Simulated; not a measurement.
## OCH3 on Ru(0001), ontop start, 2x2 cell: work function, bands and core levels

Aim: how the adsorbate changes the work function, the valence spectrum and the core levels in OCH3 on Ru(0001), ontop start, 2x2 cell.

Method: DFT, PBE, plane-wave PAW, scalar-relativistic; PAW set soft_1, in the first sound run; inputs show where later runs differ.

## 1. The structure

The cell holds 4 atoms: 4 Ru. Cell: a = 2.720 Å, b = 2.720 Å, c = 21.420 Å, α = 90.0°, β = 90.0°, γ = 60.0°. It derives from Ru. Vacuum lies along c.

## 2. The clean face

The clean face is the reference for what the added atoms change.

Input file input.yaml:

```yaml
crystal:
  lattice:
    - [2.72, 0.0, 0.0]
    - [1.36, 2.3555890983, 0.0]
    - [0.0, 0.0, 21.42]
  atoms:
    - { symbol: Ru, position: [0.0, 0.0, 0.649859944] }
    - { symbol: Ru, position: [0.666666667, 0.666666667, 0.549953315] }
    - { symbol: Ru, position: [0.0, 0.0, 0.450046685] }
    - { symbol: Ru, position: [0.666666667, 0.666666667, 0.350140056] }
kpoints:
  mp_grid: { grid: [18, 18, 1] }
scf:
  occupations: { method: fermi_dirac, width: 0.05 }
  n_extra_bands: 12
hamiltonian:
  xc: pbe
  pseudopotentials: { kind: paw, paw: { folder: soft_1 } }
output:
  forces: true
  write_potential: true
  volumetric_format: []
  dos:
    projected: true
    de: 0.05
    e_range: [-30, 12]
    method: { smearing: { sigma: 0.1, scheme: gaussian } }
efield:
  axis: 3
  dipole_correction: true
relax:
  f_tol: 0.03
  max_steps: 50
  constraints: [{ sites: [2, 3] }]
```

Command:

```
$ dft run input.yaml --threads 8 --pin off --max-ram 40960MiB --backend cuda --events-out ev --progress --plain --runs-dir out
```

Numbers of over 12 decimals in the logs are rounded to 6 here.

Output:

```text
The last accepted step is kept in <dir> (removed where the run ends without a failure and the disk answers)
scf.n_extra_bands = 12 over 32 filled bands (N_el = 64.0): the run solves 44 bands
Engine: dft, aarch64-unknown-linux-gnu
Pseudopotentials: kind: paw
Pseudopotential: Ru, paw, valence charge 16, recommended cutoff 420 eV (normal), soft_1/Ru.paw
Functional definition: PBE
  parameter kappa = 0.804
  parameter beta = 0.066725
  exchange = pbe_x(kappa = kappa, mu = beta*pi^2/3)
  correlation = pbe_c(beta = beta)
[...]
Crystal: 4 atoms, lattice volume = 137.242 Å³
Basis set: ecut = 420 eV, 2705 PW (Γ), exchange–correlation on 40×40×288 points (8 copies of the dense FFT grid, shifted against one another)
Bands: 44, of which v1, the nominal top of the filled ones, is band 32 counted from 1 (31 counted from 0)
Symmetry: 6 space group operations
k-points: 37 of 324 (time reversal used)
Non-local potential: Ru, projectors of the file, l = 0: 3, l = 1: 2, l = 2: 2, l = 3: 1
PAW form: soft (Blöchl's): semilocal exchange-correlation on the pseudo side does not see the compensation charge
PAW one-centre angular grid: Ru, 590 points (default); XC on 64 Gauss nodes
Initial density: superposition of atomic densities (neutral atoms: chi_scale 0, normalization atom)
Initial wavefunctions: pseudopotential atomic-orbital guess
[...]
Functional: x = pbe(κ = 0.804, μ = 0.219515), c = pbe(β = 0.066725)
SCF iter   1: F=—  HF=-23515.371196 eV  |F-HF|=—  |Δ(HF+E_count)|=         —  Δρ=7.35e-2  dr2=1.04e1  ethr=3.10e-3  p=0.000 e·Å  D=4.21e-14 V/Å  ΔV_dip=-0.00 eV  dr2_dipole=2.78e-6  V_vac-E_F(+/−)=5.84/5.84 eV  ⟨swp⟩=8.6  Hψ=7915  notcnv=0  defer=17
efield: sawtooth ramp at fractional position 0.9500 (placed from the atoms, in the widest stretch of the axis that holds none; the zero of the levels goes with the place), width 0.1000; the density the first Hamiltonian is built on has a dipole p = 0.000 e·Å; the dipole correction subtracts the counter field D = 4.21e-14 V/Å, which shifts the + side's vacuum level by -0.00 eV against the − side's; the planar-averaged density in the ramp window peaks in size at 1.3e-6 e/Å³
preconditioner: auto → LDOS  [metal: Δε(μ)=0.047 eV  Ē_g=7.470 eV  σ=0.050 eV  W_gap=0.23  n_scr=16 (ndim 8)  ℏωp=17.9 eV  f_vac=0.529  D(μ)=4.37/eV (n_scr^D=16)  β→1.0]
SCF iter   2: F=—  HF=-23515.336833 eV  |F-HF|=—  |Δ(HF+E_count)|=   3.44e-2  Δρ=7.25e-2  dr2=9.11e0  ethr=3.10e-3  p=-0.000 e·Å  D=-6.36e-4 V/Å  ΔV_dip=0.01 eV  dr2_dipole=5.81e-4  V_vac-E_F(+/−)=5.17/5.16 eV  ⟨swp⟩=3.7  Hψ=4509  notcnv=0  defer=86
[...]
SCF iter   8: F=-23512.794062 eV  HF=-23512.794061 eV  |F-HF|=7.68e-7  |Δ(HF+E_count)|=   2.87e-6  Δρ=2.57e-5  dr2=8.58e-7  ethr=1.82e-8  p=0.000 e·Å  D=2.63e-5 V/Å  ΔV_dip=-0.00 eV  dr2_dipole=1.16e-7  V_vac-E_F(+/−)=5.09/5.09 eV  ⟨swp⟩=18.6  Hψ=15296  notcnv=0
SCF 1 converged in 8 iterations: F = -23512.794062 eV  dr2 = 8.58e-7
  Residual-converged pass: ⟨swp⟩=1.0  Hψ=1778  notcnv=0  max |occ|·‖R‖ = 7.0e-9 eV (tolerance 1.0e-8 eV)  dr2=8.58e-7  dr2_onsite=1.29e-8  max |Δocc| = 1.1e-10
  greatest PAW one-centre occupation: 1.000 electrons in one spin orbital (limit 2), on the Ru atom at site 1 (counted from 0), in its partial waves of l = 0
relax step   1: F+E_penalty+E_count = -23512.79406193 eV  Δ(F+E_penalty+E_count) = +0.000e0 eV  max|allowed force component| = 5.829e-1 eV/Å  Δτ_max = 0.0000 Å  (8 SCF iters, dr2 threshold 2.25e-5 eV, accepted)
[...]
iter 1 solved again at ethr=9.38e-4 eV; its pass at ethr=3.10e-3 eV (dr2=6.01e-1 eV) is discarded
SCF iter   1: F=—  HF=-23512.822472 eV  |F-HF|=—  |Δ(HF+E_count)|=         —  Δρ=8.33e-3  dr2=5.53e-1  ethr=9.38e-4  p=0.000 e·Å  D=2.69e-5 V/Å  ΔV_dip=-0.00 eV  dr2_dipole=2.01e-1  V_vac-E_F(+/−)=5.07/5.07 eV  ⟨swp⟩=1.2  Hψ=6085  notcnv=0  defer=73
efield: sawtooth ramp at fractional position 0.9500 (handed on by an earlier solve), width 0.1000; the density the first Hamiltonian is built on has a dipole p = 0.000 e·Å; the dipole correction subtracts the counter field D = 2.69e-5 V/Å, which shifts the + side's vacuum level by -0.00 eV against the − side's; the planar-averaged density in the ramp window peaks in size at 4.5e-6 e/Å³
[...]
SCF 2 converged in 6 iterations: F = -23512.805536 eV  dr2 = 3.05e-6
relax step   2: F+E_penalty+E_count = -23512.80553616 eV  Δ(F+E_penalty+E_count) = -1.147e-2 eV  max|allowed force component| = 4.065e-1 eV/Å  Δτ_max = 0.1092 Å  (6 SCF iters, dr2 threshold 2.12e-5 eV, accepted)
[...]
SCF 3 converged in 6 iterations: F = -23512.813717 eV  dr2 = 7.03e-7
[...]
relax step   3: F+E_penalty+E_count = -23512.81371706 eV  Δ(F+E_penalty+E_count) = -8.181e-3 eV  max|allowed force component| = 1.713e-2 eV/Å  Δτ_max = 0.0471 Å  (6 SCF iters, dr2 threshold 1.03e-5 eV, accepted)
[...]
SCF 4 converged in 3 iterations: F = -23512.813718 eV  dr2 = 3.45e-8
relax step   4: F+E_penalty+E_count = -23512.81371750 eV  Δ(F+E_penalty+E_count) = -4.470e-7 eV  max|allowed force component| = 1.718e-2 eV/Å  Δτ_max = 0.0000 Å  (3 SCF iters, accepted)
[...]
SCF converged after 3 iterations
Free energy (F): -23512.813718 eV
Harris-Foulkes:  -23512.813717 eV  (|F-HF|=1.66e-8)
Internal energy: -23512.773454 eV  (E = F + TS)
E sigma→0 (E₀):  -23512.793586 eV
Entropy (-TS):   -0.040263 eV (-10.066 meV/atom)
Fermi energy:    6.247656 eV
Dipole field:    D = 0.001994 V/Å  (p = 0.001512 e·Å, saw-weighted, corrected)
Work function:   Φ+ = 5.0344 eV   Φ− = 5.0771 eV
Levels:          The Fermi level and band energies are counted from a zero that moves with the ramp; work functions are not
--- Per-component energies (eV) ---
  E_band       = -1305.934358
  E_kinetic    = 1833.279069
  E_local      = -82389.469907  (includes V_loc(G=0)·N_el)
  E_nonlocal   = 1653.751184
  E_hartree    = 39797.943420
  E_xc         = -675.912256
  E_vxc        = -854.293431  (∫ρ·V_xc dr)
  E_paw        = -14006.654764  (= ΣΔE_a)
  E_vpaw       = -1145.094898  (= ΣTr[D̂ρ^β])
  E_aug_tail   = 0.002556  (compensation charges beyond the density's cutoff)
  E_efield     = 0.000002  (sawtooth field / dipole correction)
  E_vefield    = 0.001834  (∫n·V_field dr)
  E_ewald      = 30274.287244
  E_smearing   = -0.040263  (= −TS)
  E_closure    = 0.000000  (closes the sum)
  Σ components = -23512.813718   (vs F -23512.813718, Δ=0.00e0)
--- Forces (eV/Å), atoms counted from 1 ---
  atom   1  Ru     0.00000000    -0.00000000     0.01717628
  atom   2  Ru     0.00000000    -0.00000000    -0.01543955
  atom   3  Ru    -0.00000000     0.00000000    -0.55625945
  atom   4  Ru     0.00000000     0.00000000     0.55448969
  max |Σ_I F_I| component: 3.30e-5 eV/Å
--- Band table (eV; the first three rows and the last of 37) ---
  k-point 0: bands = [... 28 lower, 4.2937, 4.2937, 4.5422, 5.3909, 5.3909, 6.3877, 6.3887, 6.3887, ... 8 higher]
  k-point 1: bands = [... 28 lower, 4.2365, 4.3656, 4.5877, 5.3313, 5.3639, 6.1034, 6.3623, 6.3623, ... 8 higher]
  k-point 2: bands = [... 28 lower, 4.4101, 4.5712, 4.5756, 5.1051, 5.3380, 5.6600, 6.0077, 6.2995, ... 8 higher]
  k-point 36: bands = [... 28 lower, 4.2201, 5.0945, 5.6514, 6.8611, 6.8991, 6.9873, 7.3507, 7.3938, ... 8 higher]
--- Relaxed structure (4 steps of the walk, 4 accepted, 0 SCFs on fresh bases) ---
  F+E_penalty+E_count = -23512.81371750 eV   max|allowed force component| = 1.718e-2 eV/Å
  atoms:
    - { symbol: Ru, position: [-1.6902599022604288e-18, 0, 0.646960] }
    - { symbol: Ru, position: [0.666667, 0.666667, 0.550174] }
    - { symbol: Ru, position: [0.0, 0.0, 0.450047] }
    - { symbol: Ru, position: [0.666667, 0.666667, 0.350140056] }
```

It took 3.7 s on 1 × NVIDIA GB200 with 8 threads of Arm Neoverse V2, shared host; peak memory 1.2 GiB.

Step by step:

```csv
step,energy less that of the first step (eV),largest force component (eV/Å)
1,0.0000,0.5829
2,-0.0115,0.4065
3,-0.0197,0.0171
4,-0.0197,0.0172
```

Forces are held to the 6 operations that the run works with; a distortion that breaks them can't arise in this run.

The atoms that moved most (Å):

```csv
atom,dx,dy,dz,length
Ru1,0.000,0.000,-0.062,0.062
```

The relaxed structure:

```xyz
4
Lattice="2.7200 0.0000 0.0000 1.3600 2.3556 0.0000 0.0000 0.0000 21.4200" Properties=species:S:1:pos:R:3
Ru    0.0000    0.0000   13.8579
Ru    2.7200    1.5704   11.7847
Ru    0.0000    0.0000    9.6400
Ru    2.7200    1.5704    7.5000
```

Numbers from this step:

```
free energy                                    : -23512.8137 eV
energy at zero smearing                        : -23512.7936 eV
smearing term TS                               : 0.04026 eV
Fermi energy                                   : 6.248 eV
symmetry operations                            : 6
zero of energy                                 : Fermi level
share of occupied states in no projected shell : 0.0131 of the occupied states in the window
DOS at the Fermi level                         : 4.880 states/eV/cell
work function, upper face                      : 5.035 eV
work function, lower face                      : 5.077 eV
```

The DOS has structure finer than the step of the table below, so its rows give means over 0.5 eV, whole bins alone (the curve runs from -9.18 to 6.03 eV). Peaks (eV: height): total -2.67: 7.53, -1.98: 8.77, 1.02: 7.60, 1.32: 7.72; Ru 4d -2.67: 7.08, -1.98: 8.27, 1.02: 7.29, 1.32: 7.27; Ru 5s -5.78: 0.998, -5.28: 0.976, 2.92: 0.858, 3.83: 1.02; Ru 5p* 3.83: 0.788, 4.72: 0.823, 5.12: 1.49, 5.72: 1.57.

* holds the states left over by the projection beside any projected weight of its own. DOS against E, zero at the Fermi level; means over each step; values in states/eV/cell:

```csv
E (eV),total,Ru 4d,Ru 5s,Ru 5p*
-8.0,2.1e-5,0,2.0e-5,0
-7.5,0.0879,8.2e-4,0.0856,0.00147
-7.0,0.223,0.00446,0.213,0.00563
-6.5,0.298,0.0258,0.262,0.00990
-6.0,1.88,1.30,0.554,0.0290
-5.5,4.77,3.91,0.795,0.0643
-5.0,4.73,3.95,0.707,0.0763
-4.5,5.36,4.70,0.550,0.107
-4.0,5.16,4.81,0.246,0.109
-3.5,4.38,3.98,0.309,0.0920
-3.0,4.86,4.58,0.204,0.0790
-2.5,6.15,5.83,0.238,0.0863
-2.0,7.99,7.50,0.330,0.161
-1.5,6.92,6.24,0.493,0.181
-1.0,4.14,3.70,0.304,0.130
-0.5,4.77,4.31,0.328,0.132
0.0,4.99,4.52,0.336,0.132
0.5,4.70,4.33,0.273,0.0962
1.0,6.71,6.38,0.233,0.0977
1.5,6.17,5.73,0.371,0.0685
2.0,1.56,1.02,0.413,0.123
2.5,1.18,0.531,0.491,0.162
3.0,1.45,0.466,0.650,0.337
3.5,0.901,0.257,0.383,0.261
4.0,1.45,0.313,0.617,0.517
4.5,1.08,0.182,0.429,0.466
5.0,1.53,0.166,0.472,0.891
5.5,1.61,0.111,0.334,1.17
```

The planar mean, electrostatic potential oscillates, so the rows of the table below give means over windows of 1 Å about each position, cut where the curve ends. Its maxima inside the range that stand out by 2 % of the span (Å: eV): 8.6: -1.85, 10.7: -1.90, 12.8: -2.53. Its minima: 7.4: -26.9, 9.7: -27.4, 11.8: -27.4, 13.8: -27.1.

From the Fermi level. Table of planar mean, electrostatic potential by z; means over each step:

z (Å), planar mean, electrostatic potential (eV) and a bar from the least value:
```
        0        5.1 ##############################
        1        5.1 ##############################
        2        5.1 ##############################
        3        5.1 ##############################
        4        5.1 ##############################
        5        4.9 ##############################
        6        3.2 ############################
        7      -14.6 ########
        8      -15.0 ########
        9      -11.8 ###########
       10      -18.6 ####
       11       -8.8 ##############
       12      -21.5 
       13       -7.9 ###############
       14      -21.8 
       15        0.0 ########################
       16        4.7 ##############################
       17        5.0 ##############################
       18        5.0 ##############################
       19        5.0 ##############################
       20        5.0 ##############################
       21        5.0 ##############################
```

Recipe: projected DOS times atomic cross section and asymmetry factor (unpolarised light, 45° from the beam), occupied states only, Fermi edge at 77 K, a Lorentzian width of 0.05 eV growing by 0 eV per eV of binding energy, and a resolution of 0.6 eV. Each atom is damped by exp[−depth/(λ cos θ)], θ = 45° from the normal, λ from the universal curve. Curves are cut 10 eV under the photon energy, above any shell that the free atom's threshold puts out of reach, or at the lower edge of the window: 9.2 eV at 21.2 eV, 9.2 eV at 60 eV, 9.2 eV at 150 eV, 9.2 eV at 1486.7 eV and 9.2 eV at 8047.8 eV. Matrix elements of the solid and inelastic losses aren't modelled, nor non-dipole terms, which matter above 3 keV.

Share of each shell in the spectrum's area (%), by photon energy:

```csv
shell,21.2 eV,60 eV,150 eV,1486.7 eV,8047.8 eV
Ru 5s,0.0,0.4,1.4,1.7,14.5
Ru 4d,99.9,99.6,98.5,98.2,84.9
```

At the Fermi level the DOS is 4.88 states/eV a cell, and on the broadened curves Ru 4d holds 92 % of the total there.

(Part 1 of 4 ends here.)

[Logs are printed without paths, hosts, clocks, repeated set-up lines and the standing remarks that a program may print on its own settings, such as how far it seeks lower states.]

[Hosts, paths, dates, database ids (printed as entryN), source tags and the programs' standing remarks are cut or masked in the printed files.]

[Maps of the electrostatic potential energy from the program leave out the sawtooth potential of an applied field or a dipole correction, so their vacuum need not be flat; work functions include it.]
